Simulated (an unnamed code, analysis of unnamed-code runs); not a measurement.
# Li2O (Fm-3m): the host for defect calculations, part 2 of 2

Aim: the runs on the perfect crystal Li2O (Fm-3m) that a defect calculation needs first.

unnamed code; plane-wave PAW DFT, LDA; relaxation of the defect-free supercell from its symmetric sites (the session's first sound run).

So far: Starting point; Defect free supercell relaxed from its symmetric sites.

## 3. Defect free supercell relaxed from displaced atoms

This step: plane-wave PAW DFT, LDA; relaxation of the defect-free supercell from random displacements, a test of the host's stability (unnamed code).

Input file pristine.rattled/input.yaml:

```yaml
crystal:
  lattice:
    - [8.9878157545, 4.4939078773, 0.0]
    - [-4.4939078773, 4.4939078773, 0.0]
    - [0.0, 0.0, 8.9878157545]
  atoms:
    - { symbol: Li, position: [0.0, 0.25, 0.125] }
    - { symbol: Li, position: [0.0, 0.75, 0.125] }
    - { symbol: Li, position: [0.1666666667, 0.0833333333, 0.375] }
    - { symbol: Li, position: [0.1666666667, 0.5833333333, 0.375] }
    - { symbol: Li, position: [0.3333333333, 0.4166666667, 0.125] }
    - { symbol: Li, position: [0.3333333333, 0.9166666667, 0.125] }
    - { symbol: Li, position: [0.5, 0.25, 0.375] }
    - { symbol: Li, position: [0.5, 0.75, 0.375] }
    - { symbol: Li, position: [0.6666666667, 0.0833333333, 0.125] }
    - { symbol: Li, position: [0.6666666667, 0.5833333333, 0.125] }
    - { symbol: Li, position: [0.8333333333, 0.4166666667, 0.375] }
    - { symbol: Li, position: [0.8333333333, 0.9166666667, 0.375] }
    - { symbol: Li, position: [0.0, 0.25, 0.375] }
    - { symbol: Li, position: [0.0, 0.75, 0.375] }
    - { symbol: Li, position: [0.1666666667, 0.0833333333, 0.125] }
    - { symbol: Li, position: [0.1666666667, 0.5833333333, 0.125] }
    - { symbol: Li, position: [0.3333333333, 0.4166666667, 0.375] }
    - { symbol: Li, position: [0.3333333333, 0.9166666667, 0.375] }
    - { symbol: Li, position: [0.5, 0.25, 0.125] }
    - { symbol: Li, position: [0.5, 0.75, 0.125] }
    - { symbol: Li, position: [0.6666666667, 0.0833333333, 0.375] }
    - { symbol: Li, position: [0.6666666667, 0.5833333333, 0.375] }
    - { symbol: Li, position: [0.8333333333, 0.4166666667, 0.125] }
    - { symbol: Li, position: [0.8333333333, 0.9166666667, 0.125] }
    - { symbol: O, position: [0.0, 0.0, 0.0] }
    - { symbol: O, position: [0.0, 0.5, 0.0] }
    - { symbol: O, position: [0.1666666667, 0.3333333333, 0.25] }
    - { symbol: O, position: [0.1666666667, 0.8333333333, 0.25] }
    - { symbol: O, position: [0.3333333333, 0.1666666667, 0.0] }
    - { symbol: O, position: [0.3333333333, 0.6666666667, 0.0] }
    - { symbol: O, position: [0.5, 0.0, 0.25] }
    - { symbol: O, position: [0.5, 0.5, 0.25] }
    - { symbol: O, position: [0.6666666667, 0.3333333333, 0.0] }
    - { symbol: O, position: [0.6666666667, 0.8333333333, 0.0] }
    - { symbol: O, position: [0.8333333333, 0.1666666667, 0.25] }
    - { symbol: O, position: [0.8333333333, 0.6666666667, 0.25] }
    - { symbol: Li, position: [0.0, 0.25, 0.625] }
    - { symbol: Li, position: [0.0, 0.75, 0.625] }
    - { symbol: Li, position: [0.1666666667, 0.0833333333, 0.875] }
    - { symbol: Li, position: [0.1666666667, 0.5833333333, 0.875] }
    - { symbol: Li, position: [0.3333333333, 0.4166666667, 0.625] }
    - { symbol: Li, position: [0.3333333333, 0.9166666667, 0.625] }
    - { symbol: Li, position: [0.5, 0.25, 0.875] }
    - { symbol: Li, position: [0.5, 0.75, 0.875] }
    - { symbol: Li, position: [0.6666666667, 0.0833333333, 0.625] }
    - { symbol: Li, position: [0.6666666667, 0.5833333333, 0.625] }
    - { symbol: Li, position: [0.8333333333, 0.4166666667, 0.875] }
    - { symbol: Li, position: [0.8333333333, 0.9166666667, 0.875] }
    - { symbol: Li, position: [0.0, 0.25, 0.875] }
    - { symbol: Li, position: [0.0, 0.75, 0.875] }
    - { symbol: Li, position: [0.1666666667, 0.0833333333, 0.625] }
    - { symbol: Li, position: [0.1666666667, 0.5833333333, 0.625] }
    - { symbol: Li, position: [0.3333333333, 0.4166666667, 0.875] }
    - { symbol: Li, position: [0.3333333333, 0.9166666667, 0.875] }
    - { symbol: Li, position: [0.5, 0.25, 0.625] }
    - { symbol: Li, position: [0.5, 0.75, 0.625] }
    - { symbol: Li, position: [0.6666666667, 0.0833333333, 0.875] }
    - { symbol: Li, position: [0.6666666667, 0.5833333333, 0.875] }
    - { symbol: Li, position: [0.8333333333, 0.4166666667, 0.625] }
    - { symbol: Li, position: [0.8333333333, 0.9166666667, 0.625] }
    - { symbol: O, position: [0.0, 0.0, 0.5] }
    - { symbol: O, position: [0.0, 0.5, 0.5] }
    - { symbol: O, position: [0.1666666667, 0.3333333333, 0.75] }
    - { symbol: O, position: [0.1666666667, 0.8333333333, 0.75] }
    - { symbol: O, position: [0.3333333333, 0.1666666667, 0.5] }
    - { symbol: O, position: [0.3333333333, 0.6666666667, 0.5] }
    - { symbol: O, position: [0.5, 0.0, 0.75] }
    - { symbol: O, position: [0.5, 0.5, 0.75] }
    - { symbol: O, position: [0.6666666667, 0.3333333333, 0.5] }
    - { symbol: O, position: [0.6666666667, 0.8333333333, 0.5] }
    - { symbol: O, position: [0.8333333333, 0.1666666667, 0.75] }
    - { symbol: O, position: [0.8333333333, 0.6666666667, 0.75] }
basis:
  ecutwfc: 420
  xc_grid: 2
hamiltonian:
  xc: lda
kpoints:
  mp_grid: { grid: [1, 1, 1] }
scf:
  occupations: { method: fermi_dirac, width: 0.01 }
  max_iter: 80
output:
  forces: true
relax:
  f_tol: 0.01
  max_steps: 120
  random_displacement: { amplitude: 0.08, seed: 57 }
checkpoint:
  write: "../pristine.rattled.run"
  compress: false
  write_wavefunctions: false
  write_every: 100000
```

Command:

```bash
dft run input.yaml --threads 4 --pin off --max-ram 7536MiB --backend cpu --events-out ev --progress --plain --runs-dir out
```

Numbers of over 12 decimals in the logs are rounded to 6 here.

The log of the run:

```text
[...]
Crystal: 72 atoms, lattice volume = 544.532 Å³
Basis set: ecut = 420 eV, 10683 PW (Γ), exchange–correlation on 144×90×128 points (8 copies of the dense FFT grid, shifted against one another)
Bands: 216, of which v1, the nominal top of the filled ones, is band 144 counted from 1 (143 counted from 0)
Symmetry: 1 space group operations
k-points: 1
[...]
SCF iter   1: F=—  HF=-23082.843580 eV  |F-HF|=—  |Δ(HF+E_count)|=         —  Δρ=1.42e-2  dr2=8.38e-1  ethr=1.77e-3  ⟨swp⟩=6.0  Hψ=943  notcnv=0  defer=48
[...]
SCF iter   7: F=-23082.358086 eV  HF=-23082.358086 eV  |F-HF|=4.83e-8  |Δ(HF+E_count)|=   1.44e-6  Δρ=3.94e-6  dr2=1.09e-7  ethr=8.68e-10  ⟨swp⟩=3.0  Hψ=508  notcnv=0
SCF 1 converged in 7 iterations: F = -23082.358086 eV  dr2 = 1.09e-7
[...]
relax step   1: F+E_penalty+E_count = -23082.35808576 eV  Δ(F+E_penalty+E_count) = +0.000e0 eV  max|allowed force component| = 1.125e0 eV/Å  Δτ_max = 0.0000 Å  (7 SCF iters, dr2 threshold 2.50e-6 eV, accepted)
[...]
relax step   2: F+E_penalty+E_count = -23083.39669104 eV  Δ(F+E_penalty+E_count) = -1.039e0 eV  max|allowed force component| = 6.799e-1 eV/Å  Δτ_max = 0.0448 Å  (6 SCF iters, dr2 threshold 7.91e-5 eV, accepted)
relax step   3: F+E_penalty+E_count = -23084.28616560 eV  Δ(F+E_penalty+E_count) = -8.895e-1 eV  max|allowed force component| = 4.352e-2 eV/Å  Δτ_max = 0.0803 Å  (6 SCF iters, dr2 threshold 2.89e-5 eV, accepted)
relax step   4: F+E_penalty+E_count = -23084.27553463 eV  Δ(F+E_penalty+E_count) = +1.063e-2 eV  max|allowed force component| = 6.518e-2 eV/Å  Δτ_max = 0.0102 Å  (6 SCF iters, dr2 threshold 1.18e-7 eV, rejected (line search))
relax step   5: F+E_penalty+E_count = -23084.28970419 eV  Δ(F+E_penalty+E_count) = -3.539e-3 eV  max|allowed force component| = 2.187e-2 eV/Å  Δτ_max = 0.0050 Å  (6 SCF iters, accepted)
relax step   6: F+E_penalty+E_count = -23084.29029953 eV  Δ(F+E_penalty+E_count) = -5.953e-4 eV  max|allowed force component| = 1.552e-2 eV/Å  Δτ_max = 0.0121 Å  (6 SCF iters, accepted)
relax step   7: F+E_penalty+E_count = -23084.28843455 eV  Δ(F+E_penalty+E_count) = +1.865e-3 eV  max|allowed force component| = 2.633e-2 eV/Å  Δτ_max = 0.0062 Å  (6 SCF iters, rejected (line search))
SCF iter   1: F=—  HF=-23084.290610 eV  |F-HF|=—  |Δ(HF+E_count)|=         —  Δρ=4.35e-4  dr2=7.00e-4  ethr=2.42e-6  ⟨swp⟩=2.0  Hψ=358  notcnv=0  defer=66
[...]
SCF iter   6: F=-23084.290893 eV  HF=-23084.290893 eV  |F-HF|=8.37e-11  |Δ(HF+E_count)|=  8.00e-11  Δρ=1.46e-7  dr2=5.28e-11  ethr=1.00e-12  ⟨swp⟩=1.0  Hψ=465  notcnv=0
SCF 8 converged in 6 iterations: F = -23084.290893 eV  dr2 = 5.28e-11
relax step   8: F+E_penalty+E_count = -23084.29089317 eV  Δ(F+E_penalty+E_count) = -5.936e-4 eV  max|allowed force component| = 2.061e-3 eV/Å  Δτ_max = 0.0025 Å  (6 SCF iters, accepted)
SCF converged after 6 iterations
Free energy (F): -23084.290893 eV
[...]
Internal energy: -23084.290893 eV  (E = F + TS)
E sigma→0 (E₀):  -23084.290893 eV
Fermi energy:    5.657175 eV
[...]
--- Forces (eV/Å), atoms counted from 1 ---
  atom   1  Li    -0.00031853    -0.00037769    -0.00028573
  atom   2  Li    -0.00025088    -0.00009207    -0.00036177
  atom   3  Li    -0.00018067     0.00016394     0.00000729
  atom   4  Li    -0.00027715    -0.00028067     0.00018350
  atom   5  Li     0.00016367     0.00030045    -0.00017890
  atom   6  Li     0.00011988     0.00004206    -0.00004608
  atom   7  Li    -0.00033062    -0.00072868     0.00047681
  atom   8  Li    -0.00018378     0.00003935    -0.00000601
  atom   9  Li     0.00008340    -0.00006539    -0.00048913
  atom  10  Li    -0.00028653    -0.00003680    -0.00009251
  atom  11  Li    -0.00002572     0.00010652     0.00008785
  atom  12  Li    -0.00026140    -0.00013222    -0.00022417
  atom  13  Li    -0.00024970    -0.00041595     0.00019201
  atom  14  Li     0.00019230     0.00008668     0.00017894
  atom  15  Li    -0.00002489    -0.00008385     0.00008599
  atom  16  Li    -0.00002647    -0.00001868     0.00032604
  atom  17  Li     0.00017486    -0.00001719     0.00000057
  atom  18  Li    -0.00041196    -0.00046568     0.00000035
  atom  19  Li     0.00028023     0.00039823     0.00064131
  atom  20  Li     0.00038482     0.00036787     0.00020475
  atom  21  Li     0.00003844     0.00038963    -0.00042850
  atom  22  Li    -0.00023756    -0.00058823    -0.00007182
  atom  23  Li    -0.00016987    -0.00008457     0.00029922
  atom  24  Li    -0.00016430    -0.00053221    -0.00008689
  atom  25  O      0.00029274     0.00026104    -0.00062734
  atom  26  O      0.00011981     0.00034968    -0.00098508
  atom  27  O      0.00022350     0.00019896     0.00073703
  atom  28  O      0.00018294    -0.00003949     0.00068879
  atom  29  O     -0.00034339    -0.00032580    -0.00093571
  atom  30  O     -0.00043038    -0.00013970    -0.00084796
  atom  31  O     -0.00022631    -0.00002823     0.00188858
  atom  32  O     -0.00011837    -0.00014104     0.00168776
  atom  33  O      0.00016764     0.00014764    -0.00202737
  atom  34  O      0.00010060     0.00024815    -0.00168501
  atom  35  O      0.00037060     0.00026749     0.00184224
  atom  36  O      0.00032222     0.00043441     0.00158837
  atom  37  Li    -0.00018158    -0.00001291    -0.00012797
  atom  38  Li    -0.00008192     0.00014052    -0.00022495
  atom  39  Li    -0.00018810    -0.00003622     0.00001012
  atom  40  Li     0.00000501    -0.00010455     0.00060124
  atom  41  Li     0.00044044     0.00015889    -0.00036615
  atom  42  Li    -0.00017475     0.00028827    -0.00039452
  atom  43  Li    -0.00017045    -0.00008151     0.00072506
  atom  44  Li     0.00019385    -0.00018108     0.00050872
  atom  45  Li     0.00037810     0.00034677    -0.00088653
  atom  46  Li    -0.00018082     0.00026684    -0.00033494
  atom  47  Li    -0.00002981     0.00009966     0.00092979
  atom  48  Li    -0.00003915    -0.00014896     0.00066811
  atom  49  Li     0.00038489     0.00009349    -0.00067063
  atom  50  Li     0.00021842    -0.00008094    -0.00061597
  atom  51  Li    -0.00002754     0.00029563     0.00004760
  atom  52  Li     0.00019836     0.00002697     0.00041033
  atom  53  Li    -0.00009329    -0.00010143    -0.00035864
  atom  54  Li     0.00015806    -0.00023332    -0.00013166
  atom  55  Li     0.00032556     0.00039341     0.00041453
  atom  56  Li     0.00023265     0.00029008     0.00022236
  atom  57  Li     0.00021826    -0.00021222    -0.00048388
  atom  58  Li     0.00000524     0.00010724    -0.00020348
  atom  59  Li    -0.00026913    -0.00019724     0.00086407
  atom  60  Li     0.00009873    -0.00004568     0.00061432
  atom  61  O      0.00013140     0.00009844    -0.00090674
  atom  62  O      0.00011779     0.00022173    -0.00134151
  atom  63  O     -0.00008532    -0.00032375     0.00047720
  atom  64  O     -0.00031214    -0.00009080     0.00060341
  atom  65  O      0.00020693     0.00033148    -0.00102911
  atom  66  O      0.00025991     0.00016714    -0.00104424
  atom  67  O     -0.00013726    -0.00030592     0.00096569
  atom  68  O     -0.00023132    -0.00013769     0.00077205
  atom  69  O     -0.00019328    -0.00030561    -0.00206101
  atom  70  O     -0.00024353    -0.00032067    -0.00173405
  atom  71  O      0.00009453     0.00023758     0.00132679
  atom  72  O      0.00027202     0.00014819     0.00101727
  max |Σ_I F_I| component: 2.01e-7 eV/Å
--- Relaxed structure (8 steps of the walk, 6 accepted, 0 SCFs on fresh bases) ---
  F+E_penalty+E_count = -23084.29089317 eV   max|allowed force component| = 2.061e-3 eV/Å
  atoms:
    - { symbol: Li, position: [-0.000329, 0.249715, 0.124995] }
    - { symbol: Li, position: [-0.000338, 0.749704, 0.124997] }
    - { symbol: Li, position: [0.166329, 0.083022, 0.374973] }
    - { symbol: Li, position: [0.166342, 0.583060, 0.374960] }
    - { symbol: Li, position: [0.332988, 0.416368, 0.124992] }
    - { symbol: Li, position: [0.332993, 0.916372, 0.124987] }
    - { symbol: Li, position: [0.499687, 0.249739, 0.374942] }
    - { symbol: Li, position: [0.499665, 0.749690, 0.374960] }
    - { symbol: Li, position: [0.666324, 0.083039, 0.125015] }
    - { symbol: Li, position: [0.666332, 0.583040, 0.124996] }
    - { symbol: Li, position: [0.832991, 0.416355, 0.374950] }
    - { symbol: Li, position: [0.833007, 0.916388, 0.374965] }
    - { symbol: Li, position: [-0.000323, 0.249722, 0.376698] }
    - { symbol: Li, position: [-0.000345, 0.749696, 0.376699] }
    - { symbol: Li, position: [0.166329, 0.083039, 0.126681] }
    - { symbol: Li, position: [0.166329, 0.583044, 0.126666] }
    - { symbol: Li, position: [0.332992, 0.416365, 0.376702] }
    - { symbol: Li, position: [0.333019, 0.916395, 0.376699] }
    - { symbol: Li, position: [0.499652, 0.249702, 0.126651] }
    - { symbol: Li, position: [0.499654, 0.749699, 0.126667] }
    - { symbol: Li, position: [0.666322, 0.083020, 0.376728] }
    - { symbol: Li, position: [0.666350, 0.583066, 0.376710] }
    - { symbol: Li, position: [0.832996, 0.416369, 0.126658] }
    - { symbol: Li, position: [0.833001, 0.916388, 0.126673] }
    - { symbol: O, position: [-0.000342, -0.000292, 0.000839] }
    - { symbol: O, position: [-0.000343, 0.499705, 0.000839] }
    - { symbol: O, position: [0.166327, 0.333040, 0.250827] }
    - { symbol: O, position: [0.166329, 0.833042, 0.250827] }
    - { symbol: O, position: [0.332997, 0.166375, 0.000839] }
    - { symbol: O, position: [0.332996, 0.666373, 0.000837] }
    - { symbol: O, position: [0.499664, -0.000295, 0.250817] }
    - { symbol: O, position: [0.499664, 0.499708, 0.250818] }
    - { symbol: O, position: [0.666324, 0.333039, 0.000849] }
    - { symbol: O, position: [0.666324, 0.833040, 0.000850] }
    - { symbol: O, position: [0.832993, 0.166373, 0.250819] }
    - { symbol: O, position: [0.832993, 0.666371, 0.250820] }
    - { symbol: Li, position: [-0.000339, 0.249694, 0.624996] }
    - { symbol: Li, position: [-0.000348, 0.749699, 0.624998] }
    - { symbol: Li, position: [0.166327, 0.083044, 0.874970] }
    - { symbol: Li, position: [0.166328, 0.583042, 0.874950] }
    - { symbol: Li, position: [0.332976, 0.416370, 0.624999] }
    - { symbol: Li, position: [0.332987, 0.916354, 0.624996] }
    - { symbol: Li, position: [0.499667, 0.249710, 0.874939] }
    - { symbol: Li, position: [0.499661, 0.749719, 0.874953] }
    - { symbol: Li, position: [0.666311, 0.083037, 0.625027] }
    - { symbol: Li, position: [0.666323, 0.583019, 0.625007] }
    - { symbol: Li, position: [0.832987, 0.416374, 0.874932] }
    - { symbol: Li, position: [0.832990, 0.916374, 0.874946] }
    - { symbol: Li, position: [-0.000350, 0.249710, 0.876718] }
    - { symbol: Li, position: [-0.000345, 0.749710, 0.876719] }
    - { symbol: Li, position: [0.166322, 0.083023, 0.626684] }
    - { symbol: Li, position: [0.166315, 0.583037, 0.626668] }
    - { symbol: Li, position: [0.333000, 0.416378, 0.876712] }
    - { symbol: Li, position: [0.332995, 0.916384, 0.876705] }
    - { symbol: Li, position: [0.499639, 0.249697, 0.626656] }
    - { symbol: Li, position: [0.499653, 0.749692, 0.626671] }
    - { symbol: Li, position: [0.666328, 0.083048, 0.876735] }
    - { symbol: Li, position: [0.666322, 0.583042, 0.876718] }
    - { symbol: Li, position: [0.832998, 0.416365, 0.626648] }
    - { symbol: Li, position: [0.832984, 0.916371, 0.626662] }
    - { symbol: O, position: [-0.000341, -0.000298, 0.500841] }
    - { symbol: O, position: [-0.000341, 0.499702, 0.500841] }
    - { symbol: O, position: [0.166326, 0.333041, 0.750834] }
    - { symbol: O, position: [0.166327, 0.833037, 0.750832] }
    - { symbol: O, position: [0.332990, 0.166368, 0.500840] }
    - { symbol: O, position: [0.332991, 0.666370, 0.500841] }
    - { symbol: O, position: [0.499659, -0.000291, 0.750828] }
    - { symbol: O, position: [0.499658, 0.499704, 0.750828] }
    - { symbol: O, position: [0.666330, 0.333040, 0.500852] }
    - { symbol: O, position: [0.666330, 0.833039, 0.500853] }
    - { symbol: O, position: [0.832988, 0.166369, 0.750823] }
    - { symbol: O, position: [0.832988, 0.666370, 0.750825] }
```

Wall time 13 s (4 threads of Intel Xeon Platinum 8488C (Sapphire Rapids), shared host); peak memory 0.74 GiB; 44 s of CPU time.

Relaxation path:

```tsv
step	energy less that of the first step (eV)	largest force component (eV/Å)
1	0.0000	1.1251
2	-1.0386	0.6799
3	-1.9281	0.0435
4	-1.9174	0.0652
5	-1.9316	0.0219
6	-1.9322	0.0155
7	-1.9303	0.0263
8	-1.9328	0.0021
```

Relaxation steps 4, 7 were tried and not accepted.

The relaxation ends 27 meV an atom lower than the displaced start, with a largest force component of 0.0021 eV/Å.

## 4. Results

```
supercell relaxed in its symmetry less the displaced and relaxed one : 0.000 eV
```

What this shows: First to last step the energy falls by 0.011 eV; the largest move, 0.008 Å, is that of Li53 and 47 other atoms alike. The energy fell by 1.933 eV from the randomly displaced start; against the sites as typed, Li57 ends farthest off, by 0.01 Å, once the mean shift is taken out. The displaced cell ends within 0.01 eV of the symmetric one relaxed in its symmetry, so no lower structure shows in this supercell. All at zero temperature.

[Logs are printed without paths, hosts, clocks, repeated set-up lines and the standing remarks that a program may print on its own settings, such as how far it seeks lower states.]

[Hosts, paths, dates, database ids (printed as entryN), source tags and the programs' standing remarks are cut or masked in the printed files.]

[Runs of the host that timed out are not shown.]

[For some hosts the program warned that the k-mesh of the response run may be too coarse for force constants and the static dielectric constant; such warnings are not always shown.]
